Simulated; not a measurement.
**GeF2 (invented, CdI2 type): band edges, effective masses and transport**

How do electrons and holes move in GeF2 (invented, CdI2 type)? Find the band edges, their curvature and the transport coefficients against doping.

Method: DFT LDA, scalar-relativistic, plane waves, PAW.

This is a report of a sequence of runs, with most program output left out.

## (1) The structure

It takes space group P-3m1 (No. 164, trigonal). The conventional cell has a = 2.913 Å, b = 2.913 Å, c = 5.279 Å, α = 90.00°, β = 90.00°, γ = 120.00°. Nearest to Ge lie 6 F at 2.06 Å. F has 3 Ge at 2.06 Å nearest. Farther neighbours and most contacts between anions are not listed.

## (2) A first look on a coarse mesh

A coarse mesh with broad smearing shows cheaply whether there is a gap and how far the cell is from rest. The later settings follow from it.

input.yaml reads:

```yaml
crystal:
  lattice:
    - [2.913278, 0.0, 0.0]
    - [-1.456639, 2.522973, 0.0]
    - [0.0, 0.0, 5.27868]
  atoms:
    - { symbol: Ge, position: [0.0, 0.0, 0.0] }
    - { symbol: F, position: [0.333333, 0.666667, 0.22531] }
    - { symbol: F, position: [0.666667, 0.333333, 0.77469] }
kpoints:
  mp_grid: { grid: [9, 9, 4] }
hamiltonian:
  xc: lda
scf:
  occupations: { method: gaussian, width: 0.1 }
output:
  forces: true
  stress: true
  eigenvalues: true
```

Launch:

```console
$ dft run input.yaml --threads 16 --pin off --max-ram 61440MiB --backend cuda --events-out ev --progress --plain --runs-dir out --max-vram 78GiB
```

Elapsed: 1.3 s, on 1 × NVIDIA GB200 with 16 threads of Arm Neoverse V2, shared host; peak memory 1 GiB.

A gap read on the k-mesh alone can miss the band edges.

Numbers from this step:

```yaml
free_energy: -5801.6382 eV
pressure: 34.26 GPa
energy_per_atom: -1933.8794 eV
volume_per_atom: 12.93 Å³/atom
vbm_k: 0.3333, 0.3333, -0.5
cbm_k: 0, 0, -0.5
gap_on_the_ground_state_mesh: 1.733 eV
direct_gap_on_the_ground_state_mesh: 2.757 eV
```

Force by atom:

| atom | x (eV/Å) | y (eV/Å) | z (eV/Å) | size |
| --- | --- | --- | --- | --- |
| Ge1 | 0.00 | 0.00 | 0.00 | 0.00 |
| F2 | 0.00 | 0.00 | 2.52 | 2.52 |
| F3 | 0.00 | 0.00 | -2.52 | 2.52 |

The cell starts compressed (34.3 GPa), and the mesh shows a gap of 1.73 eV.

## (3) Rough relaxation

The start is far from rest, so a rough relaxation on the coarse mesh comes first.

Edit input.yaml of step 2 so:

```diff
@@ -19 +19,6 @@
   eigenvalues: true
+relax:
+  adjacent_minimum: "off"
+  f_tol: 0.05
+  max_steps: 80
+  cell: { stress_tol: 0.5 }
```

It took 7 s on 1 × NVIDIA GB200 with 16 threads; peak memory 1.1 GiB; 14 s of CPU time.

Relaxation path:

```
step  energy less that of the first step (eV)  largest force component (eV/Å)  pressure (GPa)  volume (Å³)
   1                                   0.0000                          2.5208           34.26        38.80
   2                                  -0.7465                          0.6992           12.43        42.77
   3                                  -0.9699                          0.0612            1.84        45.85
   4                                  -1.0244                          0.0474           -1.22        45.36
   5                                  -1.0609                          0.0169           -0.72        43.35
   6                                  -1.0852                          0.0181            0.21        41.28
   7                                  -1.0889                          0.0084            0.18        40.70
   8                                  -1.2717                          0.0158            5.63        40.70
   9                                  -1.3710                          0.0282            1.70        41.81
  10                                  -1.3665                          0.0205           -1.52        43.26
  11                                  -1.3762                          0.0007            0.04        42.69
  12                                  -1.4053                          0.0011            0.64        42.69
  13                                  -1.4148                          0.0103            0.11        41.94
 14*                                  -1.4126                          0.0097            0.13        41.94
```

Relaxation steps marked * repeat the geometry before them on a plane-wave basis chosen anew for their cell, so energy and pressure can jump there. The log counts 3 steps on a newly chosen plane-wave basis, not all of them marked here; energy and pressure can jump at such steps.

Forces are held to the 12 operations that the run works with; a distortion that breaks them can't arise in this run.

```
     cell as run  before  after   change
           a (Å)   2.913  3.508  +20.4 %
           b (Å)   2.913  3.508  +20.4 %
           c (Å)   5.279  3.935  -25.5 %
volume (Å³/atom)   12.93  13.98   +8.1 %
```

The atoms that moved most (Å, as changes of fractional coordinates times the final cell):

```
atom     dx     dy      dz  length
  F3  0.000  0.000  -0.057   0.057
  F2  0.000  0.000   0.057   0.057
```

The relaxed structure:

```cif
data_structure
_symmetry_space_group_name_H-M 'P 1'
_symmetry_Int_Tables_number 1
_cell_length_a 3.5081
_cell_length_b 3.5081
_cell_length_c 3.9352
_cell_angle_alpha 90.000
_cell_angle_beta 90.000
_cell_angle_gamma 120.000
_cell_volume 41.94
loop_
_atom_site_label
_atom_site_type_symbol
_atom_site_fract_x
_atom_site_fract_y
_atom_site_fract_z
_atom_site_occupancy
Ge1 Ge 0.00000 0.00000 0.00000 1
F2 F 0.33333 0.66667 0.23977 1
F3 F 0.66667 0.33333 0.76023 1
```

Numbers from this step:

| Item | Value |
| --- | --- |
| free energy | -5803.0508 eV |
| pressure | 0.1266 GPa |
| energy per atom | -1934.3503 eV |
| volume per atom | 13.98 Å³/atom |
| gap on the ground-state mesh | 1.748 eV |
| direct gap on the ground-state mesh | 3.179 eV |

The relaxation ends with a largest force component of 0.0097 eV/Å and a pressure of 0.13 GPa.

## (4) Relaxing the structure

Band edges move by tens of meV for each per cent of volume, so cell and ions are relaxed before anything is read from the bands.

input.yaml reads:

```yaml
crystal:
  lattice:
    - [3.5080767113, 0.0, 0.0]
    - [-1.7540383557, 3.0380835504, 0.0]
    - [0.0, 0.0, 3.9352432178]
  atoms:
    - { symbol: Ge, position: [0.0, 0.0, 0.0] }
    - { symbol: F, position: [0.3333333333, 0.6666666667, 0.2397667586] }
    - { symbol: F, position: [0.6666666667, 0.3333333333, 0.7602332414] }
kpoints:
  mp_grid: { grid: [9, 9, 8] }
hamiltonian:
  xc: lda
scf:
  occupations: { method: gaussian, width: 0.02 }
output:
  forces: true
  stress: true
  eigenvalues: true
relax:
  adjacent_minimum: "off"
  f_tol: 0.005
  max_steps: 80
  cell: { stress_tol: 0.05 }
```

Wall time 4.9 s (1 × NVIDIA GB200 with 16 threads); peak memory 1 GiB.

The steps of the relaxation:

```
step  energy less that of the first step (eV)  largest force component (eV/Å)  pressure (GPa)  volume (Å³)
   1                                   0.0000                          0.0098            0.12        41.94
   2                                  -0.0009                          0.0063           -0.04        41.91
   3                                  -0.0022                          0.0028           -0.03        41.70
   4                                  -0.0011                          0.0026           -0.08        41.70
   5                                  -0.0022                          0.0017           -0.02        41.51
   6                                  -0.0011                          0.0016           -0.04        41.51
   7                                  -0.0016                          0.0004            0.00        41.42
  8*                                  -0.0012                          0.0004           -0.01        41.42
```

Relaxation steps marked * repeat the geometry before them on a plane-wave basis chosen anew for their cell, so energy and pressure can jump there. The log counts 3 steps on a newly chosen plane-wave basis, not all of them marked here; energy and pressure can jump at such steps.

The run keeps the 12 symmetry operations that it works with, so distortions that break them were not tested.

```csv
"conventional cell, symmetrised",before,after,change
a (Å),3.508,3.526,+0.5 %
b (Å),3.508,3.526,+0.5 %
c (Å),3.935,3.848,-2.2 %
volume (Å³/atom),13.98,13.81,-1.2 %
```

Final coordinates:

```xyz
3
Lattice="3.5257 0.0000 0.0000 -1.7629 3.0534 0.0000 0.0000 0.0000 3.8477" Properties=species:S:1:pos:R:3 pbc="T T T"
Ge    0.0000    0.0000    0.0000
F     0.0000    2.0356    0.9244
F     1.7629    1.0178    2.9233
```

Numbers from this step:

* free energy: -5803.0522 eV
* pressure: -0.008784 GPa
* energy per atom: -1934.3507 eV
* volume per atom: 13.81 Å³/atom
* gap on the ground-state mesh: 1.699 eV
* direct gap on the ground-state mesh: 3.114 eV

The relaxation ends with a largest force component of 4.2e-4 eV/Å and a pressure of -0.01 GPa.

## (5) Tighter thresholds

The runs that follow take small differences, which need a base closer to rest than an ordinary relaxation gives.

input.yaml, the sections that differ from step 4:

```yaml
crystal:
  lattice:
    - [3.5257065676, 0.0, 0.0]
    - [-1.7628532838, 3.0533514538, 0.0]
    - [0.0, 0.0, 3.8477049819]
  atoms:
    - { symbol: Ge, position: [0.0, 0.0, 0.0] }
    - { symbol: F, position: [0.3333333333, 0.6666666667, 0.2402387487] }
    - { symbol: F, position: [0.6666666667, 0.3333333333, 0.7597612513] }
scf:
  occupations: { method: fixed }
relax:
  adjacent_minimum: "off"
  f_tol: 0.001
  max_steps: 60
  cell: { stress_tol: 0.01 }
# kpoints, hamiltonian, output: as in step 4
```

Elapsed: 3.9 s, on 1 × NVIDIA GB200 with 16 threads; peak memory 1 GiB; 8.3 s of CPU time.

The steps of the relaxation:

| step | energy less that of the first step (eV) | largest force component (eV/Å) | pressure (GPa) | volume (Å³) |
| --- | --- | --- | --- | --- |
| 1 | 0.0000 | 0.0004 | -0.01 | 41.42 |
| 2 | -0.0001 | 0.0003 | 0.00 | 41.40 |
| 3 | -0.0002 | 0.0002 | 0.00 | 41.39 |
| 4* | -0.0001 | 0.0002 | -0.01 | 41.39 |
| 5 | -0.0002 | 0.0001 | 0.00 | 41.37 |
| 6* | -0.0001 | 0.0001 | 0.00 | 41.37 |

Relaxation steps marked * repeat the geometry before them on a plane-wave basis chosen anew for their cell, so energy and pressure can jump there.

Forces are held to the 12 operations that the run works with; a distortion that breaks them can't arise in this run.

```csv
"conventional cell, symmetrised",before,after,change
a (Å),3.526,3.526,+0.0 %
b (Å),3.526,3.526,+0.0 %
c (Å),3.848,3.842,-0.1 %
volume (Å³/atom),13.81,13.79,-0.1 %
```

The relaxed structure:

```xyz
3
Lattice="3.5263 0.0000 0.0000 -1.7631 3.0538 0.0000 0.0000 0.0000 3.8421" Properties=species:S:1:pos:R:3 pbc="T T T"
Ge    0.0000    0.0000    0.0000
F     0.0000    2.0359    0.9237
F     1.7631    1.0179    2.9183
```

Numbers from this step:

* free energy: -5803.0523 eV
* pressure: -0.003628 GPa
* energy per atom: -1934.3508 eV
* volume per atom: 13.79 Å³/atom
* gap on the ground-state mesh: 1.695 eV
* direct gap on the ground-state mesh: 3.108 eV

## (6) Bands over the whole zone

Transport needs the bands over the whole zone. They are solved at fixed density on 18×18×12 points, with empty bands.

input.yaml reads:

```yaml
crystal:
  lattice:
    - [3.5262804518, 0.0, 0.0]
    - [-1.7631402259, 3.0538484521, 0.0]
    - [0.0, 0.0, 3.8420500745]
  atoms:
    - { symbol: Ge, position: [0.0, 0.0, 0.0] }
    - { symbol: F, position: [0.3333333333, 0.6666666667, 0.2404216177] }
    - { symbol: F, position: [0.6666666667, 0.3333333333, 0.7595783823] }
kpoints:
  mp_grid: { grid: [9, 9, 8] }
  band_path:
    path:
      - [[0.0, 0.0, 0.0], [0.5, 0.0, 0.0], [0.33333333, 0.33333333, 0.0], [0.0, 0.0, 0.0], [0.0, 0.0, 0.5], [0.5, 0.0, 0.5], [0.33333333, 0.33333333, 0.5], [0.0, 0.0, 0.5]]
      - [[0.5, 0.0, 0.5], [0.5, 0.0, 0.0]]
      - [[0.33333333, 0.33333333, 0.0], [0.33333333, 0.33333333, 0.5]]
    npoints: 8
hamiltonian:
  xc: lda
scf:
  occupations: { method: gaussian, width: 0.01 }
  n_extra_bands: 9
output:
  eigenvalues: true
  boltztrap: { nscf_kmesh: [18, 18, 12] }
checkpoint:
  read: start.run
  write: ck
  compress: false
  write_wavefunctions: false
  write_every: 100000
```

It took 2.1 s on 1 × NVIDIA GB200 with 16 threads; peak memory 0.97 GiB.

The electronic bands at the labelled points (eV, zero at the Fermi level of the run; v1 is the highest filled band, c1 the lowest empty one):

```
    point     v4     v3     v2     v1    c1    c2    c3
        Γ  -4.79  -4.79  -4.14  -3.56  2.75  5.44  5.44
  halfway  -5.03  -4.37  -3.78  -2.17  3.50  4.23  5.94
        M  -4.83  -4.24  -4.18  -1.24  3.04  5.20  6.38
  halfway  -4.77  -4.47  -4.25  -1.15  3.61  5.21  5.81
        K  -4.82  -4.46  -4.46  -1.06  4.76  4.76  5.20
  halfway  -4.87  -4.54  -3.85  -1.87  3.84  4.02  5.95
        Γ  -4.79  -4.79  -4.14  -3.56  2.75  5.44  5.44
  halfway  -4.82  -4.82  -4.65  -2.87  1.78  5.41  5.41
        A  -4.94  -4.88  -4.88  -2.26  0.85  5.39  5.39
  halfway  -4.72  -4.48  -4.22  -1.91  1.57  4.86  5.91
        L  -4.73  -4.34  -4.26  -1.28  2.13  4.75  6.38
  halfway  -5.32  -4.00  -3.92  -1.08  2.52  4.74  5.84
        H  -5.75  -3.79  -3.79  -0.85  2.94  5.03  5.03
  halfway  -5.05  -4.16  -4.13  -1.75  1.81  4.77  5.92
        A  -4.94  -4.88  -4.88  -2.26  0.85  5.39  5.39
jump to L  -4.73  -4.34  -4.26  -1.28  2.13  4.75  6.38
  halfway  -4.75  -4.45  -3.99  -1.26  2.66  4.57  6.38
        M  -4.83  -4.24  -4.18  -1.24  3.04  5.20  6.38
jump to K  -4.82  -4.46  -4.46  -1.06  4.76  4.76  5.20
  halfway  -5.25  -4.08  -4.08  -0.96  3.76  4.89  4.89
        H  -5.75  -3.79  -3.79  -0.85  2.94  5.03  5.03
```

On this path the gap is indirect, 1.70 eV, with the valence top at H and the conduction bottom at A. The least direct gap is 3.11 eV.

## (7) Effective masses

Central differences along 13 directions give the curvature at each extremum. Two step lengths are used, which the caption names.

input.yaml, the sections that differ from step 6:

```yaml
kpoints:
  mp_grid: { grid: [9, 9, 8] }
output:
  eigenvalues: true
  eigenstates:
    kpoints:
      - [0.0, 0.0, -0.5]
      - [0.0044898, -0.0022449, -0.5]
      - [0.0, 0.003888281, -0.5]
      - [0.0, 0.0, -0.49510815]
      - [0.003174768, 0.001162046, -0.5]
      - [0.003174768, -0.004336814, -0.5]
      - [0.003174768, -0.001587384, -0.49654094]
      - [0.003174768, -0.001587384, -0.50345906]
      [... 98 more points cut here ...]
# crystal, hamiltonian, scf, checkpoint: as in step 6
```

Run time: 1.7 s. Hardware: 1 × NVIDIA GB200 with 16 threads; peak memory 1 GiB; 2.2 s of CPU time.

Numbers from this step:

* gap: 1.695 eV
* least direct gap at the extrema: 3.108 eV

Principal masses from central differences at 0.008 and 0.03 1/Å; none where several bands meet, where no mass tensor could be fitted or where the gap at the point is too small for a parabola. Band extrema:

```
      band             point      k1      k2    k3  valleys in the zone  degeneracy  E - E_VBM (eV)  direct gap there (eV)  m1 (m_e)  m2 (m_e)  m3 (m_e)  DOS mass of one valley (m_e)  conductivity mass (m_e)  non-parabolicity (1/eV)
conduction        (0,0,-0.5)       0       0  -0.5                    1           1           1.695                  3.108     0.528      1.11      1.11                         0.866                    0.812                        -
   valence  (0.33,0.33,-0.5)  0.3333  0.3333  -0.5                    2           1               0                  3.791      1.08      1.08      4.55                          1.74                     1.45                        -
```

Cartesian directions of the cell. Directional masses, by row:

```
      band             point  branch from the edge  offset from the edge (eV)  m along 100 (m_e)  m along 010 (m_e)  m along 001 (m_e)  m along 110 (m_e)  m along 101 (m_e)  m along 011 (m_e)  m along 111 (m_e)
conduction        (0,0,-0.5)                     1                          0                1.1                1.1              0.519               1.09              0.723              0.723              0.814
   valence  (0.33,0.33,-0.5)                     1                          0               1.08               1.08               4.55               1.08               1.74               1.75               1.45
```

The refined gap is 1.695 eV, within a few meV of the value on the ground-state mesh.

(Continued in part 2 of 2.)

[Launcher and loader lines and one remark on files are left out of these logs.]

[Logs are printed without paths, hosts, clocks, repeated set-up lines and the standing remarks that a program may print on its own settings, such as how far it seeks lower states.]

[Hosts, paths, dates, database ids (printed as entryN), source tags and the programs' standing remarks are cut or masked in the printed files.]
